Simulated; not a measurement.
# What other settings do to the phonons of (AgCl)2(AgBr)2 [001] superlattice, started as rocksalt type, part 2 of 2

Wanted: the effect of changed and faulty phonon settings on (AgCl)2(AgBr)2 [001] superlattice, started as rocksalt type.

DFT PBEsol, scalar-relativistic, plane waves, PAW.

So far. Step 2 (Modes at Γ): Before it was imposed, the acoustic sum rule was missed by 2.1e-5 eV/Å² and the charge sum rule by 0.038 e. The charge miss is large and points to the mesh or the basis. The lowest optical mode is real, 21.9 cm⁻¹.

The structure was built from a prototype and need not be the compound's stable phase.

### Step 3. Test: looser force threshold

The change under test: looser force threshold. Small displacements give small forces, which a loose threshold can swamp. Against the base run the input also has finite displacements, to which this key belongs, in place of linear response, in the unit cell, no field response, no Raman tensors and a cap on SCF iterations.

The input, input.yaml:

```yaml
crystal:
  lattice:
    - [2.795268252, 2.795268252, 0.0]
    - [-2.795268252, 2.795268252, 0.0]
    - [0.0, 0.0, 11.0536083288]
  atoms:
    - { symbol: Ag, position: [0.0, 0.0, 0.0057964192] }
    - { symbol: Ag, position: [0.5, 0.5, 0.2442035808] }
    - { symbol: Ag, position: [0.0, 0.0, 0.492574834] }
    - { symbol: Ag, position: [0.5, 0.5, 0.757425166] }
    - { symbol: Br, position: [0.5, 0.5, 0.4953129618] }
    - { symbol: Br, position: [1.0, 0.0, 0.7546870382] }
    - { symbol: Cl, position: [0.5, 0.5, 0.0051055597] }
    - { symbol: Cl, position: [1.0, 0.0, 0.2448944403] }
kpoints:
  mp_grid: { grid: [8, 8, 4] }
hamiltonian:
  xc: pbesol
scf:
  occupations: { method: fixed }
  max_iter: 60
output:
  eigenvalues: true
phonons:
  method: fd
  supercell: [1, 1, 1]
  dr2_threshold: 0.0001
  amplitude: 0.002
```

Run with:

```sh
dft run input.yaml --threads 8 --pin off --max-ram 14336MiB --backend cpu --events-out ev --progress --plain --runs-dir out
```

Numbers of over 12 decimals in the logs are rounded to 6 here.

The log of the run:

```text
Warning: phonons.dr2_threshold = 1e-4 eV is looser than this run's default, which is 1e-7 eV or tighter. The error in the forces grows as the threshold's square root, so leave the key out unless less accurate forces are enough
[...]
Crystal: 8 atoms, lattice volume = 172.735 Å³
Basis set: ecut = 420 eV, 3413 PW (Γ), exchange–correlation on 54×54×150 points (8 copies of the dense FFT grid, shifted against one another)
Bands: 63, of which v1, the nominal top of the filled ones, is band 52 counted from 1 (51 counted from 0)
Symmetry: 16 space group operations
k-points: 45 of 256
[...]
SCF iter   1: F=—  HF=-37686.111009 eV  |F-HF|=—  |Δ(HF+E_count)|=         —  Δρ=6.99e-3  dr2=8.86e-2  ethr=1.77e-3  ⟨swp⟩=5.2  Hψ=8660  notcnv=0  defer=387
[...]
SCF iter   6: F=-37686.085372 eV  HF=-37686.085372 eV  |F-HF|=2.79e-7  |Δ(HF+E_count)|=   8.27e-6  Δρ=1.30e-5  dr2=2.69e-7  ethr=5.81e-9  ⟨swp⟩=11.8  Hψ=18776  notcnv=0
SCF 1 converged in 6 iterations: F = -37686.085372 eV  dr2 = 2.69e-7
[...]
Symmetry: 2 space group operations
k-points: 78 of 256 (time reversal used)
[...]
iter 1 solved again at ethr=3.22e-8 eV; its pass at ethr=3.10e-3 eV (dr2=3.35e-5 eV) is discarded
[...]
SCF iter   2: F=-37686.085368 eV  HF=-37686.085369 eV  |F-HF|=1.05e-6  |Δ(HF+E_count)|=   2.04e-5  Δρ=3.05e-5  dr2=1.62e-6  ethr=8.61e-9  ⟨swp⟩=5.0  Hψ=19250  notcnv=0
SCF 2 converged in 2 iterations: F = -37686.085368 eV  dr2 = 1.62e-6
[...]
SCF iter   2: F=-37686.085369 eV  HF=-37686.085369 eV  |F-HF|=3.66e-8  |Δ(HF+E_count)|=   1.80e-5  Δρ=1.86e-5  dr2=5.11e-7  ethr=1.99e-9  ⟨swp⟩=5.0  Hψ=18364  notcnv=0
SCF 3 converged in 2 iterations: F = -37686.085369 eV  dr2 = 5.11e-7
[...]
SCF iter   2: F=-37686.085368 eV  HF=-37686.085369 eV  |F-HF|=2.84e-7  |Δ(HF+E_count)|=   1.87e-5  Δρ=2.08e-5  dr2=7.73e-7  ethr=3.47e-9  ⟨swp⟩=5.0  Hψ=18909  notcnv=0
SCF 4 converged in 2 iterations: F = -37686.085368 eV  dr2 = 7.73e-7
[...]
SCF iter   2: F=-37686.085367 eV  HF=-37686.085367 eV  |F-HF|=1.93e-7  |Δ(HF+E_count)|=   1.79e-5  Δρ=1.44e-5  dr2=3.25e-7  ethr=1.19e-9  ⟨swp⟩=5.0  Hψ=17165  notcnv=0
SCF 5 converged in 2 iterations: F = -37686.085367 eV  dr2 = 3.25e-7
[...]
SCF iter   2: F=-37686.085367 eV  HF=-37686.085368 eV  |F-HF|=1.11e-6  |Δ(HF+E_count)|=   2.00e-5  Δρ=2.95e-5  dr2=1.69e-6  ethr=8.17e-9  ⟨swp⟩=5.2  Hψ=19856  notcnv=0
SCF 6 converged in 2 iterations: F = -37686.085367 eV  dr2 = 1.69e-6
[...]
SCF iter   2: F=-37686.085369 eV  HF=-37686.085369 eV  |F-HF|=2.18e-8  |Δ(HF+E_count)|=   1.82e-5  Δρ=1.80e-5  dr2=5.28e-7  ethr=2.04e-9  ⟨swp⟩=5.0  Hψ=18804  notcnv=0
SCF 7 converged in 2 iterations: F = -37686.085369 eV  dr2 = 5.28e-7
[...]
SCF iter   2: F=-37686.085367 eV  HF=-37686.085367 eV  |F-HF|=2.59e-8  |Δ(HF+E_count)|=   1.81e-5  Δρ=1.54e-5  dr2=4.37e-7  ethr=1.51e-9  ⟨swp⟩=5.0  Hψ=18930  notcnv=0
SCF 8 converged in 2 iterations: F = -37686.085367 eV  dr2 = 4.37e-7
[...]
SCF iter   2: F=-37686.085366 eV  HF=-37686.085366 eV  |F-HF|=2.41e-7  |Δ(HF+E_count)|=   1.79e-5  Δρ=1.27e-5  dr2=2.62e-7  ethr=8.56e-10  ⟨swp⟩=5.0  Hψ=18678  notcnv=0
SCF 9 converged in 2 iterations: F = -37686.085366 eV  dr2 = 2.62e-7
SCF converged after 6 iterations
Free energy (F): -37686.085372 eV
[...]
Internal energy: -37686.085372 eV  (E = F + TS)
E sigma→0 (E₀):  -37686.085372 eV
Fermi energy:    8.857752 eV
[...]
--- Forces (eV/Å), atoms counted from 1 ---
  atom   1  Ag     0.00000000     0.00000000    -0.00036296
  atom   2  Ag     0.00000000     0.00000000     0.00036296
  atom   3  Ag     0.00000000     0.00000000    -0.00067348
  atom   4  Ag     0.00000000     0.00000000     0.00067348
  atom   5  Br     0.00000000     0.00000000    -0.00010166
  atom   6  Br     0.00000000     0.00000000     0.00010166
  atom   7  Cl     0.00000000    -0.00000000    -0.00075595
  atom   8  Cl     0.00000000     0.00000000     0.00075595
  max |Σ_I F_I| component: 2.17e-19 eV/Å
--- Band table (eV; the first three rows and the last of 45) ---
  k-point 0: bands = [... 48 lower, 6.8538, 6.8538, 7.1425, 7.1477, 9.3596, 10.4588, 12.1531, 12.2018, ... 7 higher]
  k-point 1: bands = [... 48 lower, 6.8411, 6.8411, 7.1051, 7.1134, 9.7009, 10.6017, 11.5908, 11.8542, ... 7 higher]
  k-point 2: bands = [... 48 lower, 6.8045, 6.8389, 7.0508, 7.0514, 10.4123, 10.7080, 10.9178, 11.3651, ... 7 higher]
  k-point 44: bands = [... 48 lower, 6.7915, 6.7915, 7.1783, 7.1783, 11.0481, 11.0481, 11.7086, 11.7086, ... 7 higher]
--- Phonons: 8 displaced members + reference (amplitude 0.002 Å, Σ member SCF iterations 16) ---
  symmetry images taken by strict's conditions (phonons.symmetry_images: auto; settled by no image being taken that strict refuses)
  ASR residual: 4.994e-1 → 0.000e0 eV/Å²; symmetrization residual: 7.920e-2 eV/Å²
  largest component of a force at the reference: 7.6e-4 eV/Å
[...]
density of states and harmonic sums: on the 16×16×6 q-mesh, interpolated from the force constants of a 1×1×1 supercell (no non-analytic term)
  largest difference from the sums on the solved wave vectors: F 3.54e-1 eV, S 6.13e-4 and C_V 2.58e-4 eV/K
  zero-point energy: 0.119550 eV/cell   skipped modes (ω ≤ 0): 3   left out of the sums: 8.14e-5 of the cell's modes: C_V's classical limit lies that fraction below 3 k_B per atom; for a crystal, a wire or a layer, F and S can be off by more, and a phonons.interpolated_qmesh denser along its periods is the remedy for the sampling
```

Run time: 32 s. Hardware: 8 threads of Intel Xeon Platinum 8259CL at 2.50GHz (Skylake/Cascade Lake), shared host; peak memory 1.2 GiB.

The run finished. A setting was moved off its sound value on purpose, so it serves as a test and not as the result.

The fault put into the input: a force threshold too loose for the displacement.

### Step 4. Outcome

| Item | Value |
| --- | --- |
| highest optical mode at the zone centre (no LO-TO term), base | 192 cm⁻¹ |
| lowest optical zone-centre mode, base | 21.9 cm⁻¹ |

In words: With finite displacements and looser force threshold in place of linear response, the modes at Γ move by up to 30.2 cm⁻¹, and the result is not to be trusted. The starting cell was built on a prototype and not taken from a measurement, so the phase need not exist. These are harmonic frequencies at zero temperature: anharmonic shifts, linewidths and thermal expansion are left out.

[Logs are printed without paths, hosts, clocks, repeated set-up lines and the standing remarks that a program may print on its own settings, such as how far it seeks lower states.]

[Hosts, paths, dates, database ids (printed as entryN), source tags and the programs' standing remarks are cut or masked in the printed files.]
